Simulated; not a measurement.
# 1T-HgBr2 bilayer (AB) in a perpendicular field

Aim: how the 1T-HgBr2 bilayer (AB) screens a field along its normal, and what the field does to its bands. A positive field points along +c.

Calculated with an electronic-structure code; plane-wave DFT, LDA, built-in PAW, in the first sound run; inputs show where later runs differ.

### 1. The structure

The cell holds 6 atoms: 4 Br and 2 Hg. Its edges and angles: a = 3.444 Å, b = 3.444 Å, c = 49.189 Å, α = 90.0°, β = 90.0°, γ = 120.0°. Regions: layer 1: 1T-HgBr2, 3 atoms (2 Br and 1 Hg); layer 2: 1T-HgBr2, 3 atoms (2 Br and 1 Hg). Vacuum lies along c.

### 2. Relaxation

The starting cell is a guess, so the in-plane lattice and the atoms are relaxed first, with the slab cut off from its images along the normal.

Input file input.yaml:

```yaml
crystal:
  lattice:
    - [3.443864, 0.0, 0.0]
    - [-1.721932, 2.9824737112, 0.0]
    - [0.0, 0.0, 49.1886687809]
  atoms:
    - { symbol: Br, position: [0.6666666667, 0.3333333333, 0.4076142026] }
    - { symbol: Hg, position: [0.0, 0.0, 0.4375431929] }
    - { symbol: Br, position: [0.3333333333, 0.6666666667, 0.4674721833] }
    - { symbol: Br, position: [0.0, 0.0, 0.5325278167] }
    - { symbol: Hg, position: [0.3333333333, 0.6666666667, 0.5624568071] }
    - { symbol: Br, position: [0.6666666667, 0.3333333333, 0.5923857974] }
  periodic: [true, true, false]
kpoints:
  mp_grid: { grid: [12, 12, 1] }
hamiltonian:
  xc: lda
scf:
  occupations: { method: fermi_dirac, width: 0.05 }
  convergence: { dr2_threshold: 1.0e-09 }
relax:
  f_tol: 0.004
  max_steps: 90
  cell: {}
output:
  write_potential: true
  write_density: true
  volumetric_format: npy
```

Launch:

```bash
$ dft run input.yaml --threads 4 --pin off --max-ram 12288MiB --backend cpu --events-out ev --progress --plain --runs-dir out
```

Numbers of over 12 decimals in the logs are rounded to 6 here.

What it wrote:

```text
Warning: relax.cell: scf.convergence.dr2_threshold = 1e-9 eV is looser than the 1.64664494761e-10 eV advised for a relaxation that steers and ends on the stress (1e-10 eV for each atom of the cell: 6, times the square of relax.cell.stress_2d_tol = 0.05 N/m over 19.1 Å (the atoms' height at the walk's start and 5 Å past either face), 2.619e-2 GPa, over a crystal's default 0.05). What an SCF threshold leaves in a stress goes as its square root, and in the free energy as the threshold itself, and one threshold admits the most on a small cell: [figures from the program's tests cut] Set scf.convergence.dr2_threshold to 1.64664494761e-10 eV or tighter. [rest of the remark cut]
Engine: dft, aarch64-unknown-linux-gnu
Pseudopotentials: kind: paw
Pseudopotential: Br, paw, valence charge 7, recommended cutoff 420 eV (normal), Br.paw
Pseudopotential: Hg, paw, valence charge 20, recommended cutoff 420 eV (normal), Hg.paw
Functional definition: SPW92
  exchange = slater_x
  correlation = pw_c
Crystal: 6 atoms, lattice volume = 505.228 Å³
Basis set: ecut = 420 eV, 9813 PW (Γ)
Bands: 41, of which v1, the nominal top of the filled ones, is band 34 counted from 1 (33 counted from 0)
Symmetry: 12 space group operations
Space group: P-3m1 (ITA 164), of the structure as read, at distance tolerance 8.0e-5 Å
k-points: 19 of 144
Non-local potential: Br, projectors of the file, l = 0: 2, l = 1: 2, l = 2: 2
Non-local potential: Hg, projectors of the file, l = 0: 3, l = 1: 2, l = 2: 2, l = 3: 1
PAW form: soft (Blöchl's): semilocal exchange-correlation on the pseudo side does not see the compensation charge
PAW frozen core: Br, regenerated for the run's functional, and the local potential with it (the file was generated under x = pbe(κ = 0.804, μ = 0.219515), c = pbe(β = 0.066725))
PAW frozen core: Hg, regenerated for the run's functional, and the local potential with it (the file was generated under x = pbe(κ = 0.804, μ = 0.219515), c = pbe(β = 0.066725))
PAW one-centre angular grid: Br, 110 points (default); XC on 64 Gauss nodes
PAW one-centre angular grid: Hg, 590 points (default); XC on 64 Gauss nodes
Initial density: superposition of atomic densities (neutral atoms: chi_scale 0, normalization atom), corrected by the library's trained network
Initial wavefunctions: pseudopotential atomic-orbital guess
Functional: x = slater, c = lda
SCF iter   1: F=—  HF=-37817.996924 eV  |F-HF|=—  |Δ(HF+E_count)|=         —  Δρ=3.10e-3  dr2=3.81e-2  ethr=1.77e-3  ⟨swp⟩=20.8  Hψ=6882  notcnv=0  defer=9
preconditioner: auto → Resta (q_TF=auto, 1.953 Å⁻¹)  ε∞=1.9  [insulator: Δε(μ)=1.854 eV  Ē_g=12.277 eV  σ=0.050 eV  W_gap=1.00  n_scr=30 (ndim 8)  ℏωp=11.9 eV  f_vac=0.740  D(μ)=0.00/eV (n_scr^D=0)  ε∞_Penn≈1.9  vacuum switching on, ρ_ref=1.1e-2 e/Å³]
SCF iter   2: F=—  HF=-37817.994393 eV  |F-HF|=—  |Δ(HF+E_count)|=   2.53e-3  Δρ=1.40e-3  dr2=1.04e-2  ethr=5.61e-5  ⟨swp⟩=3.9  Hψ=2251  notcnv=0  defer=42
SCF iter   3: F=—  HF=-37817.993520 eV  |F-HF|=—  |Δ(HF+E_count)|=   8.73e-4  Δρ=7.44e-4  dr2=4.86e-3  ethr=1.53e-5  ⟨swp⟩=3.3  Hψ=1532  notcnv=0  defer=42
SCF iter   4: F=—  HF=-37817.992892 eV  |F-HF|=—  |Δ(HF+E_count)|=   6.29e-4  Δρ=2.53e-4  dr2=2.96e-4  ethr=7.15e-6  ⟨swp⟩=2.8  Hψ=1230  notcnv=0  defer=42
SCF iter   5: F=—  HF=-37817.992906 eV  |F-HF|=—  |Δ(HF+E_count)|=   1.38e-5  Δρ=5.21e-5  dr2=1.24e-5  ethr=4.35e-7  ⟨swp⟩=3.4  Hψ=1703  notcnv=0  defer=42
SCF iter   6: F=—  HF=-37817.992892 eV  |F-HF|=—  |Δ(HF+E_count)|=   1.34e-5  Δρ=1.62e-5  dr2=7.44e-7  ethr=1.82e-8  ⟨swp⟩=3.4  Hψ=1760  notcnv=0  defer=42
SCF iter   7: F=—  HF=-37817.992735 eV  |F-HF|=—  |Δ(HF+E_count)|=   1.57e-4  Δρ=3.69e-6  dr2=5.00e-8  ethr=1.09e-9  ⟨swp⟩=3.2  Hψ=1677  notcnv=0  defer=42
SCF iter   8: F=—  HF=-37817.992735 eV  |F-HF|=—  |Δ(HF+E_count)|=   5.88e-8  Δρ=5.69e-7  dr2=2.40e-9  ethr=7.35e-11  ⟨swp⟩=3.5  Hψ=1704  notcnv=0  defer=42
SCF iter   9: F=-37817.992735 eV  HF=-37817.992735 eV  |F-HF|=4.73e-10  |Δ(HF+E_count)|=  7.42e-10  Δρ=1.73e-7  dr2=2.92e-10  ethr=1.47e-12  ⟨swp⟩=12.9  Hψ=7068  notcnv=0
SCF 1 converged in 9 iterations: F = -37817.992735 eV  dr2 = 2.92e-10
  greatest PAW one-centre occupation: 1.000 electrons in one spin orbital (limit 2), on the Hg atom at site 4 (counted from 0), in its partial waves of l = 0
relax step   1: F+E_penalty+E_count = -37817.99273488 eV  Δ(F+E_penalty+E_count) = +0.000e0 eV  max|allowed force component| = 4.574e0 eV/Å  Δτ_max = 0.0000 Å  P = +50.299 N/m  Ω = 505.228 Å³  fix = [c, alpha, beta]  reactions: c +0.000 N/m  (9 SCF iters, accepted)
Crystal: 6 atoms, lattice volume = 531.894 Å³
Basis set: ecut = 420 eV, 10311 PW (Γ)
Initial density: handed on by an earlier stage of this run
Initial wavefunctions: those handed on with the density
iter 1 solved again at ethr=8.15e-5 eV; its pass at ethr=3.10e-3 eV (dr2=5.54e-2 eV) is discarded
SCF iter   1: F=—  HF=-37821.298657 eV  |F-HF|=—  |Δ(HF+E_count)|=         —  Δρ=3.16e-3  dr2=5.54e-2  ethr=8.15e-5  ⟨swp⟩=4.9  Hψ=6695  notcnv=0  defer=1
preconditioner: auto → Resta (q_TF=auto, 1.936 Å⁻¹)  ε∞=2.0  [insulator: Δε(μ)=1.462 eV  Ē_g=11.416 eV  σ=0.050 eV  W_gap=1.00  n_scr=30 (ndim 8)  ℏωp=11.6 eV  f_vac=0.733  D(μ)=0.00/eV (n_scr^D=0)  ε∞_Penn≈2.0  vacuum switching on, ρ_ref=9.5e-3 e/Å³]
SCF iter   2: F=—  HF=-37821.279584 eV  |F-HF|=—  |Δ(HF+E_count)|=   1.91e-2  Δρ=1.39e-3  dr2=9.07e-3  ethr=8.15e-5  ⟨swp⟩=3.1  Hψ=1395  notcnv=0  defer=1
SCF iter   3: F=—  HF=-37821.277645 eV  |F-HF|=—  |Δ(HF+E_count)|=   1.94e-3  Δρ=5.12e-4  dr2=7.59e-3  ethr=1.33e-5  ⟨swp⟩=3.8  Hψ=1855  notcnv=0  defer=2
SCF iter   4: F=—  HF=-37821.276629 eV  |F-HF|=—  |Δ(HF+E_count)|=   1.02e-3  Δρ=2.27e-4  dr2=6.11e-4  ethr=1.12e-5  ⟨swp⟩=2.5  Hψ=1097  notcnv=0  defer=3
SCF iter   5: F=—  HF=-37821.276572 eV  |F-HF|=—  |Δ(HF+E_count)|=   5.76e-5  Δρ=6.50e-5  dr2=4.49e-5  ethr=8.99e-7  ⟨swp⟩=2.9  Hψ=1429  notcnv=0  defer=3
SCF iter   6: F=—  HF=-37821.276573 eV  |F-HF|=—  |Δ(HF+E_count)|=   1.19e-6  Δρ=1.83e-5  dr2=1.98e-6  ethr=6.60e-8  ⟨swp⟩=3.1  Hψ=1598  notcnv=0  defer=3
SCF iter   7: F=—  HF=-37821.276413 eV  |F-HF|=—  |Δ(HF+E_count)|=   1.60e-4  Δρ=5.02e-6  dr2=1.20e-7  ethr=2.92e-9  ⟨swp⟩=2.9  Hψ=1626  notcnv=0  defer=3
SCF iter   8: F=—  HF=-37821.276413 eV  |F-HF|=—  |Δ(HF+E_count)|=   3.84e-8  Δρ=1.34e-6  dr2=1.73e-8  ethr=1.76e-10  ⟨swp⟩=3.3  Hψ=1596  notcnv=0  defer=3
SCF iter   9: F=—  HF=-37821.276413 eV  |F-HF|=—  |Δ(HF+E_count)|=  1.96e-10  Δρ=5.49e-7  dr2=2.67e-9  ethr=2.55e-11  ⟨swp⟩=3.3  Hψ=1638  notcnv=0  defer=3
[...]
relax step   9: F+E_penalty+E_count = -37822.60427244 eV  Δ(F+E_penalty+E_count) = -4.165e-2 eV  max|allowed force component| = 7.636e-4 eV/Å  Δτ_max = 0.0000 Å  P = +0.845 N/m  Ω = 658.168 Å³  fix = [c, alpha, beta]  reactions: c +0.000 N/m  stress off target by 8.45e-1 N/m on what of the cell is left free  SCF on the basis re-selected at this cell (its energy is not comparable with the rows above)  (7 SCF iters)
relax step  10: F+E_penalty+E_count = -37822.61130925 eV  Δ(F+E_penalty+E_count) = -7.037e-3 eV  max|allowed force component| = 1.970e-3 eV/Å  Δτ_max = 0.0467 Å  P = +0.245 N/m  Ω = 669.144 Å³  energy of the carried Pulay correction = -5.627e-4 eV  fix = [c, alpha, beta]  reactions: c +0.000 N/m  (9 SCF iters, accepted)
relax step  11: F+E_penalty+E_count = -37822.61171883 eV  Δ(F+E_penalty+E_count) = -4.096e-4 eV  max|allowed force component| = 8.252e-3 eV/Å  Δτ_max = 0.0116 Å  P = -0.048 N/m  Ω = 673.549 Å³  energy of the carried Pulay correction = -7.946e-4 eV  fix = [c, alpha, beta]  reactions: c -0.000 N/m  (7 SCF iters, accepted)
relax step  12: F+E_penalty+E_count = -37822.61175335 eV  Δ(F+E_penalty+E_count) = -3.453e-5 eV  max|allowed force component| = 5.666e-4 eV/Å  Δτ_max = 0.0078 Å  P = +0.000 N/m  Ω = 673.610 Å³  energy of the carried Pulay correction = -7.978e-4 eV  fix = [c, alpha, beta]  reactions: c +0.000 N/m  (6 SCF iters, accepted)
iter 1 solved again at ethr=8.15e-7 eV; its pass at ethr=3.10e-3 eV (dr2=5.54e-4 eV) is discarded
SCF iter   1: F=—  HF=-37822.610056 eV  |F-HF|=—  |Δ(HF+E_count)|=         —  Δρ=9.06e-5  dr2=1.50e-6  ethr=8.15e-7  ⟨swp⟩=5.5  Hψ=9165  notcnv=0
eigensolver tolerance schedule: the retry pair's looser diagonalisation over-reported the residual by 369.33 of it (diagonalisation noise at 0.11 of the residual, at the tolerance the schedule requests for it); recorded, not acted on — ethr = c·dr2/N_el stays at c = 1.0e-1
preconditioner: auto → Resta (q_TF=auto, 1.862 Å⁻¹)  ε∞=1.9  [insulator: Δε(μ)=1.762 eV  Ē_g=10.735 eV  σ=0.050 eV  W_gap=1.00  n_scr=58 (ndim 8)  ℏωp=10.3 eV  f_vac=0.741  D(μ)=0.00/eV (n_scr^D=0)  ε∞_Penn≈1.9  vacuum switching on, ρ_ref=8.4e-3 e/Å³]
SCF iter   2: F=—  HF=-37822.611549 eV  |F-HF|=—  |Δ(HF+E_count)|=   1.49e-3  Δρ=4.54e-5  dr2=3.74e-7  ethr=2.20e-9  ⟨swp⟩=4.2  Hψ=2295  notcnv=0
SCF iter   3: F=—  HF=-37822.612454 eV  |F-HF|=—  |Δ(HF+E_count)|=   9.05e-4  Δρ=5.44e-6  dr2=1.28e-7  ethr=5.49e-10  ⟨swp⟩=3.3  Hψ=1554  notcnv=0
SCF iter   4: F=—  HF=-37822.612497 eV  |F-HF|=—  |Δ(HF+E_count)|=   4.36e-5  Δρ=1.19e-6  dr2=2.75e-8  ethr=1.88e-10  ⟨swp⟩=2.8  Hψ=1343  notcnv=0
iter 5 met the thresholds in force, and the SCF goes on: an eigenvalue changes by 6.35 meV, over its tolerance of 1.15 meV (output.eigenvalues, Limitations)
SCF iter   5: F=-37822.612503 eV  HF=-37822.612502 eV  |F-HF|=9.44e-7  |Δ(HF+E_count)|=   4.22e-6  Δρ=3.96e-7  dr2=9.52e-10  ethr=1.47e-12  ⟨swp⟩=24.1  Hψ=8223  notcnv=0
iter 6 met the thresholds in force, and the SCF goes on: an eigenvalue changes by 1.61 meV, over its tolerance of 1.10 meV (output.eigenvalues, Limitations)
SCF iter   6: F=-37822.612503 eV  HF=-37822.612502 eV  |F-HF|=1.96e-7  |Δ(HF+E_count)|=   7.48e-7  Δρ=1.35e-7  dr2=1.92e-10  ethr=1.40e-12  ⟨swp⟩=9.4  Hψ=5578  notcnv=0
Mixer restart at iter 6: flushing history
SCF iter   7: F=-37822.612503 eV  HF=-37822.612503 eV  |F-HF|=1.96e-10  |Δ(HF+E_count)|=   1.96e-7  Δρ=1.11e-7  dr2=6.50e-10  ethr=1.00e-12  ⟨swp⟩=8.5  Hψ=5387  notcnv=0
SCF 13 converged in 7 iterations: F = -37822.612503 eV  dr2 = 6.50e-10
relax step  13: F+E_penalty+E_count = -37822.61250258 eV  Δ(F+E_penalty+E_count) = -7.492e-4 eV  max|allowed force component| = 5.865e-4 eV/Å  Δτ_max = 0.0000 Å  P = -0.006 N/m  Ω = 673.610 Å³  fix = [c, alpha, beta]  reactions: c -0.000 N/m  stress off target by 6.10e-3 N/m on what of the cell is left free  SCF on the basis re-selected at this cell (its energy is not comparable with the rows above)  (7 SCF iters)
basis re-selected at this cell: Δ(F+E_penalty+E_count) = -7.492e-4 eV, ΔP = -0.007 N/m vs the last step (what re-selecting the basis moved, of the pressure what is left beyond the Pulay correction that the steps carried, after the strain that the cell walked since its last selection, with what the two solves' SCF thresholds leave and, on support functions, any second-order correction that the steps lacked; it is no m [...]
WARN: The output density's exchange-correlation potential varies sharply where the density is thin. Do not read a vacuum level from v_tot or v_xc, or from such a field of the output density. On a cell that repeats whose density bears no net charge and no dipole along the vacuum's axis use v_es (v_loc + v_h of the components); under efield.dipole_correction with no amplitude use v_es + v_field, which holds any externa [...]
SCF converged after 7 iterations
an eigenvalue changed by more than its tolerance at an iteration that met the thresholds in force, so the SCF went on 2 times, its first undamped step at iteration 6: the last check found none over its tolerance
Free energy (F): -37822.612503 eV
Harris-Foulkes:  -37822.612503 eV  (|F-HF|=1.96e-10)
Internal energy: -37822.612503 eV  (E = F + TS)
E sigma→0 (E₀):  -37822.612503 eV
Fermi energy:    -5.965095 eV
--- Per-component energies (eV) ---
  E_band       = -1933.932574
  E_kinetic    = 1740.367838
  E_local      = -270726.435818  (includes V_loc(G=0)·N_el)
  E_nonlocal   = 452.503706
  E_hartree    = 134240.325048
  E_xc         = -1478.752351
  E_vxc        = -938.391665  (∫ρ·V_xc dr)
  E_paw        = -27954.167234  (= ΣΔE_a)
  E_vpaw       = -942.619839  (= ΣTr[D̂ρ^β])
  E_aug_tail   = 0.001695  (compensation charges beyond the density's cutoff)
  E_ewald      = 125901.566383
  E_core_change = 1.978231  (= ΣΔE_core)
  E_smearing   = -0.000000  (= −TS)
  E_closure    = 0.000000  (closes the sum)
  Σ components = -37822.612503   (vs F -37822.612503, Δ=0.00e0)
--- Forces (eV/Å), atoms counted from 1 ---
  atom   1  Br     0.00000000    -0.00000000    -0.00002557
  atom   2  Hg     0.00000000    -0.00000000    -0.00018567
  atom   3  Br     0.00000000     0.00000000    -0.00058647
  atom   4  Br    -0.00000000    -0.00000000     0.00058647
  atom   5  Hg     0.00000000     0.00000000     0.00018567
  atom   6  Br     0.00000000     0.00000000     0.00002557
  max |Σ_I F_I| component: 3.70e-17 eV/Å
--- 2D stress c σ (N/m, compression-positive) ---
       -0.006097       0.000000       0.000000
        0.000000      -0.006097      -0.000000
        0.000000      -0.000000      -0.000000
  P = ½ c Tr σ = -0.0061 N/m
--- Band table (eV; the first three rows and the last of 19) ---
  k-point 0: bands = [... 30 lower, -7.0149, -7.0149, -6.9164, -6.9164, -5.1548, -4.3593, -2.2072, -2.1846, ... 3 higher]
  k-point 1: bands = [... 30 lower, -7.2114, -7.1408, -7.0502, -6.9396, -4.8850, -4.2483, -1.9254, -1.8782, ... 3 higher]
  k-point 2: bands = [... 30 lower, -7.6824, -7.3099, -7.1219, -6.9840, -4.3890, -4.0911, -1.4431, -1.2459, ... 3 higher]
  k-point 18: bands = [... 30 lower, -7.6352, -7.4931, -7.4931, -7.3476, -4.0132, -4.0132, -0.3434, -0.0004, ... 3 higher]
  the weakly bound empty levels are not read free of the cell's end (no_gap_told)
--- Relaxed structure (11 steps of the walk, 11 accepted, 2 SCFs on fresh bases) ---
  F+E_penalty+E_count = -37822.61250258 eV   max|allowed force component| = 5.865e-4 eV/Å   (the final SCF, on the basis selected at the relaxed cell)
  cell:  # Å, volume = 673.6095 Å³
    - [3.976548, 0, 0]
    - [-1.988274, 3.443792, 0]
    - [0, 0, 49.1886687809]
  atoms:
    - { symbol: Br, position: [0.666667, 0.333333, 0.406771] }
    - { symbol: Hg, position: [1.688942384435469e-18, 0, 0.438466] }
    - { symbol: Br, position: [0.333333, 0.666667, 0.470217] }
    - { symbol: Br, position: [-5.025966901466193e-18, 0, 0.529783] }
    - { symbol: Hg, position: [0.333333, 0.666667, 0.561534] }
    - { symbol: Br, position: [0.666667, 0.333333, 0.593229] }
```

Run time: 83 s. Hardware: 4 threads of Arm Neoverse V2, shared host; peak memory 1.3 GiB; 5.4 min of CPU time.

The steps of the relaxation:

```tsv
step	energy less that of the first step (eV)	largest force component (eV/Å)	volume (Å³)
1	0.0000	4.5741	505.23
2	-3.2837	1.2998	531.89
3	-4.2115	0.5275	583.91
4	-4.5430	0.0517	636.80
5	-4.5633	0.0890	666.94
6	-4.5693	0.0376	656.96
7	-4.5699	0.0043	657.98
8	-4.5699	0.0005	658.17
9*	-4.6115	0.0008	658.17
10	-4.6186	0.0020	669.14
11	-4.6190	0.0083	673.55
12	-4.6190	0.0006	673.61
13*	-4.6198	0.0006	673.61
```

Relaxation steps marked * repeat the geometry before them on a plane-wave basis chosen anew for their cell, so energy and pressure can jump there.

The run keeps the 12 symmetry operations that it works with, so distortions that break them were not tested.

```tsv
cell as run	before	after	change
a (Å)	3.444	3.977	+15.5 %
b (Å)	3.444	3.977	+15.5 %
```

The atoms that moved most (Å, along periodic axes as changes of fractional coordinates times the final cell, across vacuum about the mean position):

```tsv
atom	dx	dy	dz	length
Br3	0.000	0.000	0.135	0.135
Br4	0.000	0.000	-0.135	0.135
Hg5	0.000	0.000	-0.045	0.045
Hg2	0.000	0.000	0.045	0.045
Br1	0.000	0.000	-0.041	0.041
Br6	0.000	0.000	0.041	0.041
```

The relaxed structure:

```xyz
6
Lattice="3.9765 0.0000 0.0000 -1.9883 3.4438 0.0000 0.0000 0.0000 49.1887" Properties=species:S:1:pos:R:3
Br    1.9883    1.1479   20.0085
Hg    0.0000    0.0000   21.5675
Br    0.0000    2.2959   23.1294
Br    0.0000    0.0000   26.0593
Hg    0.0000    2.2959   27.6211
Br    1.9883    1.1479   29.1801
```

The lattice constant a goes from 3.444 to 3.977 Å.

(Part 1 of 4 ends here.)

[Logs are printed without paths, hosts, clocks, repeated set-up lines and the standing remarks that a program may print on its own settings, such as how far it seeks lower states.]

[Hosts, paths, dates, database ids (printed as entryN), source tags and the programs' standing remarks are cut or masked in the printed files.]

[Maps of the electrostatic potential energy from the program leave out the sawtooth potential of an applied field or a dipole correction, so their vacuum need not be flat; planar profiles and work functions include it.]
